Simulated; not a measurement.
## Collinear magnetic orders of 1 ML Co on Mo(001), 2 substrate layers

Does 1 ML Co on Mo(001), 2 substrate layers prefer parallel or opposed moments?

Method: PBE; plane-wave spin-polarised DFT, collinear, PAW, relaxation of atoms; PAW set soft_1.

**1. Set-up**

The cell holds 3 atoms: 2 Mo and 1 Co. Cell: a = 3.147 Å, b = 3.147 Å, c = 16.943 Å, α = 90.0°, β = 90.0°, γ = 90.0°. pseudomorphic film on the measured substrate lattice, hard-sphere layer spacings, unrelaxed, 14 A of vacuum. Vacuum lies along c.

Structure file:

```cif
data_structure
_symmetry_space_group_name_H-M 'P 1'
_symmetry_Int_Tables_number 1
_cell_length_a 3.1468
_cell_length_b 3.1468
_cell_length_c 16.9425
_cell_angle_alpha 90.000
_cell_angle_beta 90.000
_cell_angle_gamma 90.000
_cell_volume 167.77
loop_
_atom_site_label
_atom_site_type_symbol
_atom_site_fract_x
_atom_site_fract_y
_atom_site_fract_z
_atom_site_occupancy
Mo1 Mo 0.00000 0.00000 0.41316 1
Mo2 Mo 0.50000 0.50000 0.50603 1
Co3 Co 0.00000 0.00000 0.58684 1
```

**2. A first, coarse relaxation**

The free atoms are relaxed at fixed cell.

Contents of input.yaml:

```yaml
crystal:
  lattice:
    - [3.14683, 0.0, 0.0]
    - [0.0, 3.14683, 0.0]
    - [0.0, 0.0, 16.942539]
  atoms:
    - { symbol: Mo, position: [0.0, 0.0, 0.413161] }
    - { symbol: Mo, position: [0.5, 0.5, 0.506029] }
    - { symbol: Co, position: [0.0, 0.0, 0.586839], spin: 2.0 }
magnetization:
  spin_polarized: true
kpoints:
  mp_grid: { grid: [8, 8, 1] }
hamiltonian:
  xc: pbe
  pseudopotentials: { kind: paw, paw: { folder: soft_1 } }
scf:
  occupations: { method: fermi_dirac, width: 0.1 }
  lower_state_search: "off"
relax:
  adjacent_minimum: "off"
  f_tol: 0.05
  max_steps: 40
```

Started as:

```console
$ dft run input.yaml --threads 4 --pin off --max-ram 8192MiB --backend cpu --events-out ev --progress --plain --runs-dir out
```

Numbers of over 12 decimals in the logs are rounded to 6 here.

The program printed:

```text
Engine: dft, aarch64-unknown-linux-gnu
Pseudopotentials: kind: paw
Pseudopotential: Mo, paw, valence charge 14, recommended cutoff 420 eV (normal), soft_1/Mo.paw
Pseudopotential: Co, paw, valence charge 17, recommended cutoff 420 eV (normal), soft_1/Co.paw
Functional definition: PBE
  parameter kappa = 0.804
  parameter beta = 0.066725
  exchange = pbe_x(kappa = kappa, mu = beta*pi^2/3)
  correlation = pbe_c(beta = beta)
Crystal: 3 atoms, lattice volume = 167.774 Å³
Basis set: ecut = 420 eV, 3281 PW (Γ), exchange–correlation on 48×48×240 points (8 copies of the dense FFT grid, shifted against one another)
Bands: 29, of which v1, the nominal top of the filled ones, is band 23 counted from 1 (22 counted from 0)
Symmetry: 8 space group operations
Space group: P4mm (ITA 99), of the structure as read, at distance tolerance 5.5e-5 Å
Magnetic group: BNS 99.163 (UNI 823), of the structure as read, at distance tolerance 5.5e-5 Å
k-points: 15 of 64
Non-local potential: Mo, projectors of the file, l = 0: 3, l = 1: 2, l = 2: 2, l = 3: 1
Non-local potential: Co, projectors of the file, l = 0: 3, l = 1: 2, l = 2: 3, l = 3: 1
PAW form: soft (Blöchl's): semilocal exchange-correlation on the pseudo side does not see the compensation charge
PAW one-centre angular grid: Mo, 590 points (default); XC on 64 Gauss nodes
PAW one-centre angular grid: Co, 590 points (default); XC on 64 Gauss nodes
Initial density: superposition of atomic densities (neutral atoms: chi_scale 0, normalization atom)
Starting moments: Σ|m| = 2 μB on 1 of 3 sites
Initial wavefunctions: pseudopotential atomic-orbital guess
Functional: x = pbe(κ = 0.804, μ = 0.219515), c = pbe(β = 0.066725)
SCF iter   1: F=—  HF=-15039.733198 eV  |F-HF|=—  |Δ(HF+E_count)|=         —  Δρ=1.34e-1 (↑4.34e-2 ↓1.34e-1)  dr2=1.09e2  dr2_m=4.06e0  M=0.707 μB ∫|m|=0.747 μB  β_m=0.30  ethr=3.10e-3  ⟨swp⟩=7.5  Hψ=4173  notcnv=0
preconditioner: auto → LDOS  [metal: Δε(μ)=0.006 eV  Ē_g=4.953 eV  σ=0.100 eV  W_gap=0.02  n_scr=30 (ndim 8)  ℏωp=13.1 eV  f_vac=0.600  D(μ)=3.89/eV (n_scr^D=22)]
spin=Collinear: LDOS preconditioning applied to the charge; magnetization (m = ρ↑ − ρ↓) channel mixes plain (no charge-response kernel on spin).
SCF iter   2: F=—  HF=-15035.513782 eV  |F-HF|=—  |Δ(HF+E_count)|=    4.22e0  Δρ=7.40e-2 (↑2.59e-2 ↓7.40e-2)  dr2=3.81e1  dr2_m=1.17e0  M=0.803 μB ∫|m|=0.871 μB  β_m=0.30  ethr=3.10e-3  ⟨swp⟩=3.9  Hψ=2336  notcnv=0  defer=2
SCF iter   3: F=—  HF=-15034.262999 eV  |F-HF|=—  |Δ(HF+E_count)|=    1.25e0  Δρ=2.08e-2 (↑1.59e-2 ↓2.08e-2)  dr2=5.47e0  dr2_m=5.87e-2  M=1.304 μB ∫|m|=1.455 μB  β_m=1.00  ethr=3.10e-3  ⟨swp⟩=3.3  Hψ=1691  notcnv=0  defer=1
SCF iter   4: F=—  HF=-15034.367330 eV  |F-HF|=—  |Δ(HF+E_count)|=   1.04e-1  Δρ=4.30e-2 (↑1.57e-2 ↓4.30e-2)  dr2=9.95e0  dr2_m=3.29e-1  M=0.923 μB ∫|m|=1.096 μB  β_m=0.30  ethr=3.10e-3  ⟨swp⟩=2.4  Hψ=1562  notcnv=0
SCF iter   5: F=—  HF=-15034.116588 eV  |F-HF|=—  |Δ(HF+E_count)|=   2.51e-1  Δρ=1.15e-2 (↑4.11e-3 ↓1.15e-2)  dr2=6.75e-1  dr2_m=4.83e-2  M=1.313 μB ∫|m|=1.523 μB  β_m=1.00  ethr=3.10e-3  ⟨swp⟩=2.1  Hψ=1361  notcnv=0
SCF iter   6: F=—  HF=-15034.119129 eV  |F-HF|=—  |Δ(HF+E_count)|=   2.54e-3  Δρ=2.34e-3 (↑1.66e-3 ↓2.34e-3)  dr2=2.45e-2  dr2_m=1.02e-3  M=1.332 μB ∫|m|=1.553 μB  β_m=1.00  ethr=1.50e-3  ⟨swp⟩=1.8  Hψ=1087  notcnv=0
SCF iter   7: F=—  HF=-15034.152531 eV  |F-HF|=—  |Δ(HF+E_count)|=   3.34e-2  Δρ=8.54e-3 (↑2.05e-3 ↓8.54e-3)  dr2=3.35e-1  dr2_m=1.83e-2  M=1.427 μB ∫|m|=1.657 μB  β_m=1.00  ethr=5.43e-5  ⟨swp⟩=2.0  Hψ=1315  notcnv=0
SCF iter   8: F=—  HF=-15034.149472 eV  |F-HF|=—  |Δ(HF+E_count)|=   3.06e-3  Δρ=1.74e-3 (↑1.57e-3 ↓1.74e-3)  dr2=3.89e-2  dr2_m=1.14e-4  M=1.429 μB ∫|m|=1.662 μB  β_m=0.30  ethr=5.43e-5  ⟨swp⟩=1.9  Hψ=1069  notcnv=0
[...]
SCF iter  15: F=—  HF=-15034.178736 eV  |F-HF|=—  |Δ(HF+E_count)|=   6.82e-4  Δρ=1.90e-3 (↑8.26e-4 ↓1.90e-3)  dr2=2.11e-2  dr2_m=4.85e-4  M=1.520 μB ∫|m|=1.778 μB  β_m=0.30  ethr=7.50e-8  ⟨swp⟩=2.4  Hψ=1661  notcnv=0
Mixer restart at iter 15: flushing history
spin-set hold released at iteration 15 (site moments' squared step at or under half its running peak, from the soft ceiling on): the magnetisation degrees of freedom join the quasi-Newton model from the next iteration; the mixer history was flushed
SCF iter  16: F=—  HF=-15034.180304 eV  |F-HF|=—  |Δ(HF+E_count)|=   1.57e-3  Δρ=1.97e-3 (↑5.64e-4 ↓1.97e-3)  dr2=2.07e-2  dr2_m=8.76e-4  M=1.529 μB ∫|m|=1.788 μB  β_m=0.37  ethr=7.50e-8  ⟨swp⟩=2.5  Hψ=1666  notcnv=0
SCF iter  17: F=—  HF=-15034.181936 eV  |F-HF|=—  |Δ(HF+E_count)|=   1.63e-3  Δρ=1.93e-3 (↑4.08e-4 ↓1.93e-3)  dr2=1.56e-2  dr2_m=1.03e-3  M=1.556 μB ∫|m|=1.822 μB  β_m=0.37  ethr=7.50e-8  ⟨swp⟩=3.0  Hψ=1940  notcnv=0
SCF iter  18: F=—  HF=-15034.182068 eV  |F-HF|=—  |Δ(HF+E_count)|=   1.32e-4  Δρ=4.15e-4 (↑4.15e-4 ↓2.77e-4)  dr2=6.42e-4  dr2_m=1.55e-4  M=1.564 μB ∫|m|=1.838 μB  β_m=0.52  ethr=7.50e-8  ⟨swp⟩=3.0  Hψ=1869  notcnv=0
SCF iter  19: F=—  HF=-15034.182293 eV  |F-HF|=—  |Δ(HF+E_count)|=   2.25e-4  Δρ=3.98e-4 (↑3.98e-4 ↓1.73e-4)  dr2=7.11e-4  dr2_m=3.08e-5  M=1.564 μB ∫|m|=1.839 μB  β_m=0.57  ethr=7.50e-8  ⟨swp⟩=2.2  Hψ=1661  notcnv=0
SCF iter  20: F=—  HF=-15034.182400 eV  |F-HF|=—  |Δ(HF+E_count)|=   1.07e-4  Δρ=1.14e-4 (↑5.83e-5 ↓1.14e-4)  dr2=5.76e-6  dr2_m=1.02e-5  M=1.552 μB ∫|m|=1.829 μB  β_m=0.61  ethr=7.50e-8  ⟨swp⟩=2.3  Hψ=1431  notcnv=0
SCF iter  21: F=-15034.182420 eV  HF=-15034.182417 eV  |F-HF|=2.84e-6  |Δ(HF+E_count)|=   1.66e-5  Δρ=4.95e-5 (↑4.15e-5 ↓4.95e-5)  dr2=1.80e-6  dr2_m=2.75e-6  M=1.551 μB ∫|m|=1.829 μB  ethr=1.28e-8  ⟨swp⟩=3.5  Hψ=2410  notcnv=0
SCF 1 converged in 21 iterations: F = -15034.182420 eV  dr2 = 1.80e-6
[...]
relax step   1: F+E_penalty+E_count = -15034.18241952 eV  Δ(F+E_penalty+E_count) = +0.000e0 eV  max|allowed force component| = 1.832e0 eV/Å  Δτ_max = 0.0000 Å  (21 SCF iters, dr2 threshold 6.25e-5 eV, accepted)
[...]
relax step   2: F+E_penalty+E_count = -15034.41071518 eV  Δ(F+E_penalty+E_count) = -2.283e-1 eV  max|allowed force component| = 7.354e-1 eV/Å  Δτ_max = 0.1984 Å  (11 SCF iters, dr2 threshold 1.00e-4 eV, accepted)
[...]
relax step   4: F+E_penalty+E_count = -15034.43765206 eV  Δ(F+E_penalty+E_count) = -2.633e-3 eV  max|allowed force component| = 7.362e-2 eV/Å  Δτ_max = 0.0130 Å  (12 SCF iters, accepted)
[...]
relax step   5: F+E_penalty+E_count = -15034.43843961 eV  Δ(F+E_penalty+E_count) = -7.876e-4 eV  max|allowed force component| = 3.007e-3 eV/Å  Δτ_max = 0.0136 Å  (12 SCF iters, accepted)
SCF converged after 12 iterations
Magnetization: 1.6626 μB (23.3313 up, 21.6687 down)
Absolute magnetization: 1.8771 μB (∫|ρ↑−ρ↓|, with the PAW one-centre terms)
Spin contamination: 0.1157 ħ² per cell (⟨S²⟩ above its minimum at these occupations)
Per-site moments (μB) at R_I (Å): [(0.256020, 1.076228), (-0.026614, 1.050143), (1.318466, 1.050143)]
Free energy (F): -15034.438440 eV
Harris-Foulkes:  -15034.438440 eV  (|F-HF|=6.93e-8)
Internal energy: -15034.270046 eV  (E = F + TS)
E sigma→0 (E₀):  -15034.354243 eV
Entropy (-TS):   -0.168393 eV (-56.131 meV/atom)
Fermi energy:    2.118272 eV
--- Per-component energies (eV) ---
  E_band       = -1151.265894
  E_kinetic    = 1133.797912
  E_local      = -35480.143718  (includes V_loc(G=0)·N_el)
  E_nonlocal   = 738.772877
  E_hartree    = 16945.188889
  E_xc         = -440.069414
  E_vxc        = -551.771035  (∫ρ·V_xc dr)
  E_paw        = -7999.968333  (= ΣΔE_a)
  E_vpaw       = -882.269360  (= ΣTr[D̂ρ^β])
  E_aug_tail   = 0.000082  (compensation charges beyond the density's cutoff)
  E_ewald      = 10068.151660
  E_smearing   = -0.168393  (= −TS)
  E_closure    = -0.000000  (closes the sum)
  Σ components = -15034.438440   (vs F -15034.438440, Δ=0.00e0)
--- Forces (eV/Å), atoms counted from 1 ---
  atom   1  Mo    -0.00000000     0.00000000    -0.00031501
  atom   2  Mo     0.00000000     0.00000000     0.00303670
  atom   3  Co    -0.00000000     0.00000000    -0.00263384
  max |Σ_I F_I| component: 8.79e-5 eV/Å
--- Relaxed structure (5 steps of the walk, 5 accepted, 0 SCFs on fresh bases) ---
  F+E_penalty+E_count = -15034.43843961 eV   max|allowed force component| = 3.007e-3 eV/Å
  atoms:
    - { symbol: Mo, position: [0, 0.0, 0.423682] }
    - { symbol: Mo, position: [0.5, 0.5, 0.504672] }
    - { symbol: Co, position: [0, 0.0, 0.577675] }
```

Elapsed: 31 s, on 4 threads of Arm Neoverse N1, shared host; peak memory 0.49 GiB.

Step by step:

```tsv
step	energy less that of the first step (eV)	largest force component (eV/Å)
1	0.0000	1.8324
2	-0.2283	0.7354
3	-0.2526	0.1669
4	-0.2552	0.0736
5	-0.2560	0.0030
```

The run keeps the 8 symmetry operations that it works with, so distortions that break them were not tested.

The atoms that moved most (Å):

```tsv
atom	dx	dy	dz	length
Mo1	0.000	0.000	0.178	0.178
Co3	0.000	0.000	-0.155	0.155
Mo2	0.000	0.000	-0.023	0.023
```

The relaxed structure:

```cif
data_structure
_symmetry_space_group_name_H-M 'P 1'
_symmetry_Int_Tables_number 1
_cell_length_a 3.1468
_cell_length_b 3.1468
_cell_length_c 16.9425
_cell_angle_alpha 90.000
_cell_angle_beta 90.000
_cell_angle_gamma 90.000
_cell_volume 167.77
loop_
_atom_site_label
_atom_site_type_symbol
_atom_site_fract_x
_atom_site_fract_y
_atom_site_fract_z
_atom_site_occupancy
Mo1 Mo 0.00000 0.00000 0.42368 1
Mo2 Mo 0.50000 0.50000 0.50467 1
Co3 Co 0.00000 0.00000 0.57768 1
```

The relaxation ends 85 meV an atom lower, with a largest force component of 0.0030 eV/Å.

**3. Relaxing the structure**

The relaxation goes on from the geometry reached so far.

input.yaml, the sections that differ from step 2:

```yaml
crystal:
  lattice:
    - [3.14683, 0.0, 0.0]
    - [0.0, 3.14683, 0.0]
    - [0.0, 0.0, 16.942539]
  atoms:
    - { symbol: Mo, position: [0.0, 0.0, 0.42368197] }
    - { symbol: Mo, position: [0.5, 0.5, 0.5046717] }
    - { symbol: Co, position: [0.0, 0.0, 0.57767533], spin: 2.0 }
kpoints:
  mp_grid: { grid: [10, 10, 1] }
relax:
  adjacent_minimum: "off"
  f_tol: 0.01
  max_steps: 60
# magnetization, hamiltonian, scf: as in step 2
```

The program printed:

```text
[...]
Crystal: 3 atoms, lattice volume = 167.774 Å³
Basis set: ecut = 420 eV, 3281 PW (Γ), exchange–correlation on 48×48×240 points (8 copies of the dense FFT grid, shifted against one another)
Bands: 29, of which v1, the nominal top of the filled ones, is band 23 counted from 1 (22 counted from 0)
Symmetry: 8 space group operations
[...]
k-points: 21 of 100
[...]
Starting moments: Σ|m| = 2 μB on 1 of 3 sites
[...]
SCF iter   1: F=—  HF=-15039.697997 eV  |F-HF|=—  |Δ(HF+E_count)|=         —  Δρ=1.28e-1 (↑3.98e-2 ↓1.28e-1)  dr2=8.59e1  dr2_m=3.86e0  M=0.651 μB ∫|m|=0.717 μB  β_m=0.30  ethr=3.10e-3  ⟨swp⟩=7.9  Hψ=6068  notcnv=0
[...]
SCF iter  15: F=—  HF=-15034.438369 eV  |F-HF|=—  |Δ(HF+E_count)|=   4.61e-4  Δρ=1.30e-3 (↑3.05e-4 ↓1.30e-3)  dr2=6.67e-3  dr2_m=4.43e-4  M=1.589 μB ∫|m|=1.791 μB  β_m=0.30  ethr=1.74e-7  ⟨swp⟩=2.0  Hψ=1611  notcnv=0
[...]
spin-set hold released at iteration 15 (site moments contracting): the magnetisation degrees of freedom join the quasi-Newton model from the next iteration; the mixer history was flushed
SCF iter  16: F=—  HF=-15034.439220 eV  |F-HF|=—  |Δ(HF+E_count)|=   8.51e-4  Δρ=1.48e-3 (↑2.28e-4 ↓1.48e-3)  dr2=7.24e-3  dr2_m=8.43e-4  M=1.599 μB ∫|m|=1.802 μB  β_m=0.65  ethr=1.74e-7  ⟨swp⟩=2.0  Hψ=2043  notcnv=0
[...]
SCF iter  22: F=-15034.440686 eV  HF=-15034.440686 eV  |F-HF|=4.71e-7  |Δ(HF+E_count)|=   3.55e-6  Δρ=1.20e-5 (↑1.20e-5 ↓1.20e-5)  dr2=1.11e-6  dr2_m=1.16e-7  M=1.669 μB ∫|m|=1.880 μB  ethr=5.56e-9  ⟨swp⟩=3.6  Hψ=4516  notcnv=0
SCF 1 converged in 22 iterations: F = -15034.440686 eV  dr2 = 1.11e-6
[...]
relax step   1: F+E_penalty+E_count = -15034.44068603 eV  Δ(F+E_penalty+E_count) = +0.000e0 eV  max|allowed force component| = 4.459e-2 eV/Å  Δτ_max = 0.0000 Å  (22 SCF iters, dr2 threshold 2.50e-6 eV, accepted)
[...]
relax step   2: F+E_penalty+E_count = -15034.44079331 eV  Δ(F+E_penalty+E_count) = -1.073e-4 eV  max|allowed force component| = 1.332e-2 eV/Å  Δτ_max = 0.0029 Å  (8 SCF iters, dr2 threshold 1.24e-7 eV, accepted)
[...]
relax step   3: F+E_penalty+E_count = -15034.44080983 eV  Δ(F+E_penalty+E_count) = -1.653e-5 eV  max|allowed force component| = 7.015e-3 eV/Å  Δτ_max = 0.0010 Å  (7 SCF iters, accepted)
SCF converged after 7 iterations
Magnetization: 1.6873 μB (23.3436 up, 21.6564 down)
Absolute magnetization: 1.9039 μB (∫|ρ↑−ρ↓|, with the PAW one-centre terms)
[...]
Per-site moments (μB) at R_I (Å): [(0.249720, 1.075755), (-0.022202, 1.050988), (1.347821, 1.050988)]
Free energy (F): -15034.440810 eV
[...]
Internal energy: -15034.274093 eV  (E = F + TS)
E sigma→0 (E₀):  -15034.357451 eV
Entropy (-TS):   -0.166717 eV (-55.572 meV/atom)
Fermi energy:    2.121258 eV
[...]
--- Forces (eV/Å), atoms counted from 1 ---
  atom   1  Mo    -0.00000000     0.00000000    -0.00369209
  atom   2  Mo     0.00000000     0.00000000    -0.00353944
  atom   3  Co    -0.00000000     0.00000000     0.00690650
  max |Σ_I F_I| component: 3.25e-4 eV/Å
--- Relaxed structure (3 steps of the walk, 3 accepted, 0 SCFs on fresh bases) ---
  F+E_penalty+E_count = -15034.44080983 eV   max|allowed force component| = 7.015e-3 eV/Å
  atoms:
    - { symbol: Mo, position: [0, 0.0, 0.423810] }
    - { symbol: Mo, position: [0.5, 0.5, 0.504484] }
    - { symbol: Co, position: [0, 0.0, 0.577736] }
```

Wall time 25 s (4 threads); peak memory 0.53 GiB; 98 s of CPU time.

Hardly anything moved in the relaxation; the energy changed by under 0.2 meV an atom.

**4. Run 1 (ferro +)**

The first start has every moment pointing the same way.

input.yaml, the sections that differ from step 3:

```yaml
crystal:
  lattice:
    - [3.14683, 0.0, 0.0]
    - [0.0, 3.14683, 0.0]
    - [0.0, 0.0, 16.942539]
  atoms:
    - { symbol: Mo, position: [0.0, 0.0, 0.42380988] }
    - { symbol: Mo, position: [0.5, 0.5, 0.50448356] }
    - { symbol: Co, position: [0.0, 0.0, 0.57773556], spin: 2.0 }
checkpoint:
  write: ground.run
  compress: false
  write_wavefunctions: false
  write_every: 100000
# magnetization, kpoints, hamiltonian, scf: as in step 3
# relax: removed
```

The program printed:

```text
[...]
Crystal: 3 atoms, lattice volume = 167.774 Å³
Basis set: ecut = 420 eV, 3281 PW (Γ)
Bands: 29, of which v1, the nominal top of the filled ones, is band 23 counted from 1 (22 counted from 0)
Symmetry: 8 space group operations
[...]
k-points: 21 of 100
[...]
Starting moments: Σ|m| = 2 μB on 1 of 3 sites
[...]
SCF iter   1: F=—  HF=-15039.679489 eV  |F-HF|=—  |Δ(HF+E_count)|=         —  Δρ=1.28e-1 (↑3.97e-2 ↓1.28e-1)  dr2=8.54e1  dr2_m=3.86e0  M=0.647 μB ∫|m|=0.714 μB  β_m=0.30  ethr=3.10e-3  ⟨swp⟩=7.9  Hψ=6070  notcnv=0
[...]
SCF iter  25: F=-15034.440803 eV  HF=-15034.440803 eV  |F-HF|=2.36e-9  |Δ(HF+E_count)|=   6.14e-9  Δρ=1.26e-6 (↑9.26e-7 ↓1.26e-6)  dr2=1.81e-9  dr2_m=1.54e-9  M=1.687 μB ∫|m|=1.897 μB  ethr=1.77e-10  ⟨swp⟩=1.0  Hψ=3014  notcnv=0
SCF 1 converged in 25 iterations: F = -15034.440803 eV  dr2 = 1.81e-9
[...]
SCF converged after 25 iterations
Magnetization: 1.6869 μB (23.3435 up, 21.6565 down)
Absolute magnetization: 1.9033 μB (∫|ρ↑−ρ↓|, with the PAW one-centre terms)
[...]
Per-site moments (μB) at R_I (Å): [(0.249302, 1.075755), (-0.022010, 1.050988), (1.347809, 1.050988)]
Free energy (F): -15034.440803 eV
[...]
Internal energy: -15034.274070 eV  (E = F + TS)
E sigma→0 (E₀):  -15034.357436 eV
Entropy (-TS):   -0.166734 eV (-55.578 meV/atom)
Fermi energy:    2.121217 eV
[...]
```

It took 16 s on 4 threads; peak memory 0.49 GiB; 64 s of CPU time.

Site moment by atom:

```tsv
atom	site moment (μB)
Mo1	0.25
Mo2	-0.02
Co3	1.35
```

The run ends ferromagnetic, with moments up to 1.35 μB.

(Continued in part 2 of 2.)

[Logs and program files are shortened in this print: banners, set-up blocks, solver, clock and traceback lines can be left out without a mark of their own.]

[Logs are printed without paths, hosts, clocks, repeated set-up lines and the standing remarks that a program may print on its own settings, such as how far it seeks lower states.]

[Hosts, paths, dates, database ids (printed as entryN), source tags and the programs' standing remarks are cut or masked in the printed files.]

[Where a cell is said to come from a database of computed structures, the database is the Materials Project.]
